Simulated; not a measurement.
# CdO (model cell, started as layered BN type): from the cell to its phonons, part 2 of 3

Task: relax CdO (model cell, started as layered BN type), then find its harmonic phonons.

DFT LDA, scalar-relativistic, plane waves, PAW; PAW set soft_1.

So far. Step 3 (Bringing the structure to rest, k-mesh 12×12×10): Little changed from the start: no atom moved by 0.005 Å and no cell edge by 0.1 %. The relaxed cell has a = 3.799, c = 4.676 Å (conventional setting).

The structure was built from a prototype and need not be the compound's stable phase.

**4. Tight relaxation**

Phonons need a cell at rest on their own settings, so the relaxation is repeated with tight tolerances on forces and stress, using the mesh and the filling of the phonon run that follows.

Input file input.yaml:

```yaml
crystal:
  lattice:
    - [3.7992075413, 2.9288e-06, 0.0]
    - [-1.8996063071, 3.2902087806, 0.0]
    - [0.0, 0.0, 4.6763259219]
  atoms:
    - { symbol: Cd, position: [0.3333333333, 0.6666666667, 0.25] }
    - { symbol: Cd, position: [0.6666666667, 0.3333333333, 0.75] }
    - { symbol: O, position: [0.6666666667, 0.3333333333, 0.25] }
    - { symbol: O, position: [0.3333333333, 0.6666666667, 0.75] }
kpoints:
  mp_grid: { grid: [12, 12, 12] }
hamiltonian:
  xc: lda
  pseudopotentials: { kind: paw, paw: { folder: soft_1 }, xc_functional: pbe }
scf:
  occupations: { method: methfessel_paxton, width: 0.2 }
output:
  forces: true
  stress: true
  eigenvalues: true
  write_density: true
  write_potential: true
  elf: true
  volumetric_format: npy
relax:
  adjacent_minimum: "off"
  f_tol: 0.001
  max_steps: 60
  cell: { stress_tol: 0.01 }
```

Started as:

```
$ dft run input.yaml --threads 4 --pin off --max-ram 10240MiB --backend cpu --events-out ev --progress --plain --runs-dir out
```

Numbers of over 12 decimals in the logs are rounded to 6 here.

The log of the run:

```text
[...]
Crystal: 4 atoms, lattice volume = 58.455 Å³
Basis set: ecut = 420 eV, 1143 PW (Γ)
Bands: 32, of which v1, the nominal top of the filled ones, is band 26 counted from 1 (25 counted from 0)
Symmetry: 24 space group operations
[...]
k-points: 133 of 1728
[...]
--- Relaxed structure (3 steps of the walk, 3 accepted, 1 SCFs on fresh bases) ---
[...]
cell:  # Å, volume = 58.4453 Å³
    - [3.800264, 2.9296343335077893e-6, 0.0]
    - [-1.900134, 3.291123, 0.0]
    - [0.0, 0.0, 4.672953]
  atoms:
    - { symbol: Cd, position: [0.333333, 0.666667, 0.250000] }
    - { symbol: Cd, position: [0.666667, 0.333333, 0.750000] }
    - { symbol: O, position: [0.666667, 0.333333, 0.250000] }
    - { symbol: O, position: [0.333333, 0.666667, 0.750000] }
[key lines of the parts left out:]
SCF converged after 5 iterations
Free energy (F): -17345.419312 eV
Fermi energy:    10.277331 eV
P = ⅓ Tr σ = 0.0012 GPa (0.012 kbar)
```

Run time: 12 s. Hardware: 4 threads of Arm Neoverse V1, shared host; peak memory 0.48 GiB; 44 s of CPU time.

Little changed from the start: no atom moved by 0.005 Å and no cell edge by 0.1 %.

Numbers from this step:

```
pressure : 0.001234 GPa
```

Electrostatic potential energy in the ac plane at fractional y = 0.333, with atoms of Cd and O within 0.2 Å of it. With pseudopotentials it is smooth inside the atoms' cores, unlike the true potential.

Ten even steps from '_' (-25 eV) to '@' (15 eV), each cell a mean:
```
@@@@@@@@@@@@%%##**++++**%%@@
@@@@@@@@@@@@##==------==**%%
@@@@@@@@@@%%++--::....::==##
@@@@@@@@@@%%==::..____::--**
@@@@@@@@@@%%++::..____::==**
@@@@@@@@@@%%**--::..::--++##
@@@@@@@@@@@@##++------==**%%
@@@@@@@@@@@@@@%%##****##%%@@
@@@@@@@@@@@@@@@@@@%%@@@@@@@@
@@@@@@@@@@@@@@@@@@%%%%@@@@@@
@@%%%%%%@@@@@@%%==::--**@@@@
@@%%##%%%%@@@@==______::%%@@
%%%%####%%@@@@--______..##@@
@@%%%%%%%%@@@@++..____--%%@@
@@@@%%%%@@@@@@%%++--==##@@@@
@@@@@@@@@@@@@@@@@@%%@@@@@@@@
@@@@@@@@@@@@@@@@@@%%%%@@@@@@
```
Columns run along a (3.8 Å; values clipped at the 3rd and 97th percentile), rows up along c (4.7 Å). Atoms in or near the plane, at fractional coordinates: Cd at (0.67, 0.75), O at (0.67, 0.25).

Valence density in the ac plane at fractional y = 0.333, with atoms of Cd and O within 0.2 Å of it. It is the smooth field of the valence electrons, not physical close to the nuclei.

Values in e/Å³, 17 rows by 14 columns, each cell a mean:
```
 0  0  0  0  0  0  0  0  1  1  1  1  0  0
 0  0  0  0  0  0  0  1  3  4  4  2  1  0
 0  0  0  0  0  0  1  4  9 13 11  5  1  0
 0  0  0  0  0  0  1  6 15 22 19  9  2  1
 0  0  0  0  0  0  1  6 14 21 18  9  2  1
 0  0  0  0  0  0  1  3  7 11  9  4  1  0
 0  0  0  0  0  0  0  1  2  3  3  1  0  0
 0  0  0  0  0  0  0  0  1  1  1  0  0  0
 0  0  0  0  0  0  0  0  0  0  0  0  0  0
 0  0  0  0  0  0  0  0  1  1  1  0  0  0
 0  0  0  0  0  0  0  1  2  3  2  1  0  0
 0  0  0  0  0  0  1  2  4  6  5  2  1  0
 0  0  0  0  0  0  1  2  5  8  6  3  1  0
 0  0  0  0  0  0  0  2  4  5  4  2  1  0
 0  0  0  0  0  0  0  1  1  2  2  1  0  0
 0  0  0  0  0  0  0  0  1  1  1  0  0  0
 0  0  0  0  0  0  0  0  0  0  0  0  0  0
```
Columns run along a (3.8 Å), rows up along c (4.7 Å). Atoms in or near the plane, at fractional coordinates: Cd at (0.67, 0.75), O at (0.67, 0.25).

ELF in the ac plane at fractional y = 0.333, with atoms of Cd and O within 0.2 Å of it. It is the smooth field of the valence electrons, not physical close to the nuclei.

Ten even steps from '0' (0.06) to '9' (0.92), each cell a mean:
```
00000001121100
01110012333210
01321013576421
02331124799531
02331124798531
01221013465321
00110012333210
00000000111100
00000001111100
00000024666531
00110147888852
01110158767873
01110158635873
01110158867862
00100137888752
00000013555420
00000000111000
```
Columns run along a (3.8 Å), rows up along c (4.7 Å). Atoms in or near the plane, at fractional coordinates: Cd at (0.67, 0.75), O at (0.67, 0.25).

The forces vanish by symmetry and the pressure is 0.001 GPa, within the tolerances set. The cell now holds 14.61 Å³/atom.

**5. Modes at Γ**

The zone centre comes first: it holds the modes that light can see, as far as symmetry allows. No field response is asked, since the mesh shows no gap.

input.yaml, the sections that differ from step 4:

```yaml
crystal:
  lattice:
    - [3.8002637615, 2.9296e-06, 0.0]
    - [-1.9001344179, 3.2911234937, 0.0]
    - [0.0, 0.0, 4.6729525472]
  atoms:
    - { symbol: Cd, position: [0.3333333333, 0.6666666667, 0.25] }
    - { symbol: Cd, position: [0.6666666667, 0.3333333333, 0.75] }
    - { symbol: O, position: [0.6666666667, 0.3333333333, 0.25] }
    - { symbol: O, position: [0.3333333333, 0.6666666667, 0.75] }
output:
  eigenvalues: true
phonons:
  method: dfpt
# kpoints, hamiltonian, scf: as in step 4
# relax: removed
```

The log of the run:

```text
[...]
Crystal: 4 atoms, lattice volume = 58.445 Å³
Basis set: ecut = 420 eV, 1143 PW (Γ), exchange–correlation on 54×54×64 points (8 copies of the dense FFT grid, shifted against one another)
Bands: 32, of which v1, the nominal top of the filled ones, is band 26 counted from 1 (25 counted from 0)
Symmetry: 24 space group operations
k-points: 476 of 1728 (irreducible under 2 space group operations, time reversal used)
[...]
SCF iter   1: F=—  HF=-17346.345907 eV  |F-HF|=—  |Δ(HF+E_count)|=         —  Δρ=8.50e-2  dr2=3.20e0  ethr=3.10e-3  ⟨swp⟩=4.7  Hψ=53260  notcnv=0
[...]
SCF iter  12: F=-17345.419314 eV  HF=-17345.419314 eV  |F-HF|=7.28e-12  |Δ(HF+E_count)|=    0.00e0  S|Δr|=    0.00e0  Δρ=4.64e-8  dr2=9.31e-13  ethr=1.00e-12  ⟨swp⟩=5.0  Hψ=52978  notcnv=0
SCF 1 converged in 12 iterations: F = -17345.419314 eV  dr2 = 9.31e-13
[...]
DFPT response loops at Γ: preconditioner auto → Kerker (q_TF=auto, 2.676 Å⁻¹) (partly filled bands, converged f_vac=0.122); β = 1.00, the filter's whole step (`scf.mixing.beta` (0.50) is not read by the response loops under this deck's `scf.mixing.preconditioner`; to damp them name `kerker` or `kerker_dos`, under which they read `scf.mixing.beta`, and type it under 1.00, their step now; both keys bind the ground state too); Broyden in place of MSR1
SCF converged after 12 iterations
[...]
Free energy (F): -17345.419314 eV
[...]
Internal energy: -17345.425325 eV  (E = F + TS)
E sigma→0 (E₀):  -17345.420817 eV
Entropy (-TS):   0.006010 eV (1.503 meV/atom)
Fermi energy:    10.277331 eV
[...]
--- Band table (eV; the first three rows and the last of 476) ---
  k-point 0: bands = [... 22 lower, 9.2728, 9.2728, 9.9781, 9.9908, 9.9908, 14.5307, 18.5925, 20.5001, ... 2 higher]
  k-point 1: bands = [... 22 lower, 9.2932, 9.2932, 9.9872, 9.9872, 10.2698, 14.5482, 18.6289, 20.4711, ... 2 higher]
  k-point 2: bands = [... 22 lower, 9.3515, 9.3515, 9.9749, 9.9749, 10.8784, 14.5794, 18.7621, 20.3962, ... 2 higher]
  k-point 475: bands = [... 22 lower, 7.9540, 7.9540, 10.1617, 10.1617, 15.6659, 15.6659, 17.8285, 17.8285, ... 2 higher]
--- Phonons (Γ-DFPT): 4 representative perturbations + reference, on 476 of 1728 k-points (Σ response iterations 16) ---
  k mesh reduced under 2 symmetry operations, with k and −k counted as one. Each operation leaves every solved perturbation unchanged. A smaller set is not used because it would not reduce the number of displacements times k-points to solve
  ASR residual: 3.810e-5 → 0.000e0 eV/Å²; symmetrization residual: 3.105e-4 eV/Å²
  ASR residual per site (eV/Å²): 1.10e-5 1.10e-5 3.81e-5 3.81e-5
  Γ frequencies (cm⁻¹): 0.00 0.00 0.00 93.34 93.34 146.60 240.82 360.33 360.33 376.31 394.55 394.55
  non-analytic LO–TO correction: not included (Born effective charges unavailable; polar crystals: no LO–TO splitting at Γ)
```

It took 2.1 min on 4 threads; peak memory 2.3 GiB.

Numbers from this step:

```
sum-rule residual before enforcement                    : 3.81e-5 eV/Å²
point group                                             : 6/mmm
highest optical mode at the zone centre (no LO-TO term) : 394.6 cm⁻¹
lowest optical zone-centre mode                         : 93.34 cm⁻¹
```

Patterns of degenerate modes are one choice out of their space. The modes at Γ (shares of kinetic energy by element, %):

```tsv
mode	frequency (cm⁻¹)	symmetry	Cd %	O %
1	0.0	acoustic	88	12
2	0.0	acoustic	88	12
3	0.0	acoustic	88	12
4	93.3	E2g	91	9
5	93.3	E2g	91	9
6	146.6	B1g	96	4
7	240.8	A2u	12	88
8	360.3	E1u	12	88
9	360.3	E1u	12	88
10	376.3	B1g	4	96
11	394.6	E2g	9	91
12	394.6	E2g	9	91
```

Displacements in mode 4 (93.3 cm⁻¹), the largest set to 1:
```
Cd1  0.00 -1.00  0.00
Cd2  0.00  1.00  0.00
O3   0.00 -0.84  0.00
O4   0.00  0.84  0.00
```

Displacements in mode 11 (394.6 cm⁻¹), the largest set to 1:
```
Cd1  0.00  0.12  0.00
Cd2  0.00 -0.12  0.00
O3   0.00 -1.00  0.00
O4   0.00  1.00  0.00
```

Before it was imposed, the acoustic sum rule was missed by 3.8e-5 eV/Å². Small misses are needed for a sound result but don't prove that mesh and cutoff are converged. The lowest optical mode is real, 93.3 cm⁻¹.

**6. The dispersion**

Stability and thermal properties need the whole zone. Linear response on a 2×2×2 q mesh gives force constants as far as a supercell of that size would.

input.yaml, as its differences from that of step 5:

```diff
@@ -21 +21,9 @@
   method: dfpt
+  qmesh: [2, 2, 2]
+  temperatures: { t_max: 1000, t_step: 50 }
+  qpath:
+    path:
+      - [[0.0, 0.0, 0.0], [0.5, 0.0, 0.0], [0.33333333, 0.33333333, 0.0], [0.0, 0.0, 0.0], [0.0, 0.0, 0.5], [0.5, 0.0, 0.5], [0.33333333, 0.33333333, 0.5], [0.0, 0.0, 0.5]]
+      - [[0.5, 0.0, 0.5], [0.5, 0.0, 0.0]]
+      - [[0.33333333, 0.33333333, 0.5], [0.33333333, 0.33333333, 0.0]]
+    npoints: 10
```

The log of the run:

```text
Warning: phonons: the dynamical matrix that this run interpolates holds no multipole term above the dipole-dipole one, and a site of this crystal is no centre of inversion, so its interpolated transverse optical and acoustic branches and sound speeds can stay off near Gamma, and the density of states and the thermodynamics with them. What a run solves at a wave vector of phonons.qpoints, Gamma apart, where the deck admits one, is free of this, and under fd what a larger phonons.supercell samples
[...]
Crystal: 4 atoms, lattice volume = 58.445 Å³
Basis set: ecut = 420 eV, 1143 PW (Γ), exchange–correlation on 54×54×64 points (8 copies of the dense FFT grid, shifted against one another)
Bands: 32, of which v1, the nominal top of the filled ones, is band 26 counted from 1 (25 counted from 0)
Symmetry: 24 space group operations
k-points: 133 of 1728
[...]
SCF iter   1: F=—  HF=-17346.345900 eV  |F-HF|=—  |Δ(HF+E_count)|=         —  Δρ=8.50e-2  dr2=3.20e0  ethr=3.10e-3  ⟨swp⟩=4.8  Hψ=14896  notcnv=0
[...]
SCF iter  12: F=-17345.419314 eV  HF=-17345.419314 eV  |F-HF|=7.28e-12  |Δ(HF+E_count)|=  3.64e-12  S|Δr|=    0.00e0  Δρ=4.63e-8  dr2=9.30e-13  ethr=1.00e-12  ⟨swp⟩=5.0  Hψ=14791  notcnv=0
SCF 1 converged in 12 iterations: F = -17345.419314 eV  dr2 = 9.30e-13
[...]
SCF iter   4: F=-17345.419314 eV  HF=-17345.419314 eV  |F-HF|=3.64e-12  |Δ(HF+E_count)|=  7.28e-12  S|Δr|=    0.00e0  Δρ=6.28e-8  dr2=2.22e-12  ethr=1.00e-12  ⟨swp⟩=2.8  Hψ=8942  notcnv=0
SCF 2 converged in 4 iterations: F = -17345.419314 eV  dr2 = 2.22e-12
phonons: the bands overlap, so this run is a metal and interpolates without the dipole-dipole term. If the crystal is really an insulator or semiconductor, its LO-TO splitting is missing
NSCF: frozen V_eff on 133 k-points
[...]
DFPT response loops at q = (0, 0, 0) (fractional): preconditioner auto → Kerker (q_TF=auto, 2.676 Å⁻¹) (partly filled bands, converged f_vac=0.122); β = 1.00, the filter's whole step (`scf.mixing.beta` (0.50) is not read by the response loops under this deck's `scf.mixing.preconditioner`; to damp them name `kerker` or `kerker_dos`, under which they read `scf.mixing.beta`, and type it under 1.00, their step now; both keys bind the ground state too); Broyden in place of MSR1
[...]
SCF converged after 12 iterations
[...]
Free energy (F): -17345.419314 eV
[...]
Internal energy: -17345.425325 eV  (E = F + TS)
E sigma→0 (E₀):  -17345.420817 eV
Entropy (-TS):   0.006010 eV (1.503 meV/atom)
Fermi energy:    10.277331 eV
[...]
--- Band table (eV; the first three rows and the last of 133) ---
  k-point 0: bands = [... 22 lower, 9.2728, 9.2728, 9.9781, 9.9908, 9.9908, 14.5307, 18.5925, 20.5001, ... 2 higher]
  k-point 1: bands = [... 22 lower, 9.2932, 9.2932, 9.9872, 9.9872, 10.2698, 14.5482, 18.6289, 20.4711, ... 2 higher]
  k-point 2: bands = [... 22 lower, 9.3515, 9.3515, 9.9749, 9.9749, 10.8784, 14.5794, 18.7621, 20.3962, ... 2 higher]
  k-point 132: bands = [... 22 lower, 7.5169, 7.5169, 10.2635, 10.2635, 17.1587, 17.1587, 17.3063, 17.3063, ... 2 higher]
--- Phonons (Γ-DFPT): 4 representative perturbations + reference (Σ response iterations 16) ---
  ASR residual: 3.030e-5 → 0.000e0 eV/Å²; symmetrization residual: 2.674e-6 eV/Å²
  ASR residual per site (eV/Å²): 1.08e-5 1.08e-5 3.03e-5 3.03e-5
[...]
--- Phonons (arbitrary-q DFPT): 4 irreducible q on the 2×2×2 mesh ---
  q = [0.0000, 0.0000, 0.0000] (star 1, of the zone-centre solve; hermiticity 6.77e-7, symmetrization 1.86e-8): -0.00 -0.00 0.00 93.34 93.34 146.60 240.82 360.32 360.32 376.31 394.55 394.55
  q = [0.0000, 0.0000, -0.5000] (star 1, 4 solved perturbations in 1302 linear systems a pass and spin channel, the states on 518 of 1728 k-point pairs; hermiticity 5.66e-7, symmetrization 3.21e-8): 68.44 68.44 68.44 68.44 148.88 148.88 376.65 376.65 376.65 376.65 383.85 383.85
[...]
sum rule: each row above includes the acoustic sum rule's correction from the zone centre's row sums; it moved no ω² by more than (0.72 cm⁻¹)²
  mesh force constants: q→R imaginary residual 1.44e-17; ASR residual 3.030e-5 → 0.000e0 eV/Å²; symmetrization residual 7.105e-15 eV/Å²
  interpolated dispersion: 93 rows × 12 modes
  density of states and harmonic sums: on the 20×20×14 q-mesh, interpolated from the force constants of a 2×2×2 supercell (no non-analytic term)
  largest difference from the sums on the solved wave vectors: F 7.39e-2 eV, S 1.06e-4 and C_V 3.23e-5 eV/K
  zero-point energy: 0.182893 eV/cell   skipped modes (ω ≤ 0): 3   left out of the sums: 4.46e-5 of the cell's modes: C_V's classical limit lies that fraction below 3 k_B per atom; for a crystal, a wire or a layer, F and S can be off by more, and a phonons.interpolated_qmesh denser along its periods is the remedy for the sampling
```

Run time: 7.6 min. Hardware: 4 threads; peak memory 2.3 GiB.

This step gave:

```yaml
sum_rule_residual_before_enforcement: 3.03e-5 eV/Å²
lowest_frequency_on_the_path: 0 cm⁻¹
highest_frequency_on_the_path_or_at_a_solved_wavevector: 465.2 cm⁻¹
mean_frequency: 245.9 cm⁻¹
debye_temperature_second_moment: 528 K
logarithmic_mean_frequency: 196.9 cm⁻¹
lowest_mode_on_the_q_mesh_acoustic_modes_at_gamma_apart: 34.49 cm⁻¹
zero_point_energy_per_atom: 45.72 meV
heat_capacity_at_300_k: 21.65 J/(mol atoms K)
vibrational_entropy_at_300_k: 28.15 J/(mol atoms K)
edges_of_the_widest_gap_between_branches_on_path_and_mesh: 195.8, 226.9 cm⁻¹
```

Frequencies (cm⁻¹) solved at each irreducible wavevector; negative means imaginary. Frequencies by wavevector, by row:

```tsv
q in reciprocal lattice units	star	mode 1	mode 2	mode 3	mode 4	mode 10	mode 11	mode 12
0 0 0	1	0	0	0	93.3	376.3	394.6	394.6
0 0 -0.5	1	68.4	68.4	68.4	68.4	376.6	383.9	383.9
0 -0.5 0	3	34.5	87	111.4	119.4	425.8	439.6	455.7
0 -0.5 -0.5	3	85.6	85.6	108.8	108.8	404.2	463.5	463.5
```

Interpolated from a 2×2×2 q mesh, rough between the solved points. The phonon branches at the labelled points (cm⁻¹):

```tsv
point	branch 1	branch 2	branch 3	branch 4	branch 9	branch 10	branch 11	branch 12
Γ	0	0	0	93	360	376	394	394
halfway	25	55	103	109	368	401	411	425
M	34	87	111	119	377	426	440	456
halfway	58	92	116	129	392	427	434	456
K	74	104	104	148	415	424	424	458
halfway	40	62	111	122	378	398	426	426
Γ	0	0	0	93	360	376	394	394
halfway	38	38	86	87	365	387	389	389
A	68	68	68	68	377	377	384	384
halfway	78	78	94	94	391	391	435	435
L	86	86	109	109	404	404	464	464
halfway	94	94	113	113	415	415	460	460
H	98	98	122	122	426	426	455	455
halfway	87	87	94	94	397	397	440	440
A	68	68	68	68	377	377	384	384
jump to L	86	86	109	109	404	404	464	464
halfway	56	89	105	116	386	420	451	463
M	34	87	111	119	377	426	440	456
jump to H	98	98	122	122	426	426	455	455
halfway	92	97	97	142	416	443	443	447
K	74	104	104	148	415	424	424	458
```

[end of part 2 of 3]

[Logs are printed without paths, hosts, clocks, repeated set-up lines and the standing remarks that a program may print on its own settings, such as how far it seeks lower states.]

[Hosts, paths, dates, database ids (printed as entryN), source tags and the programs' standing remarks are cut or masked in the printed files.]
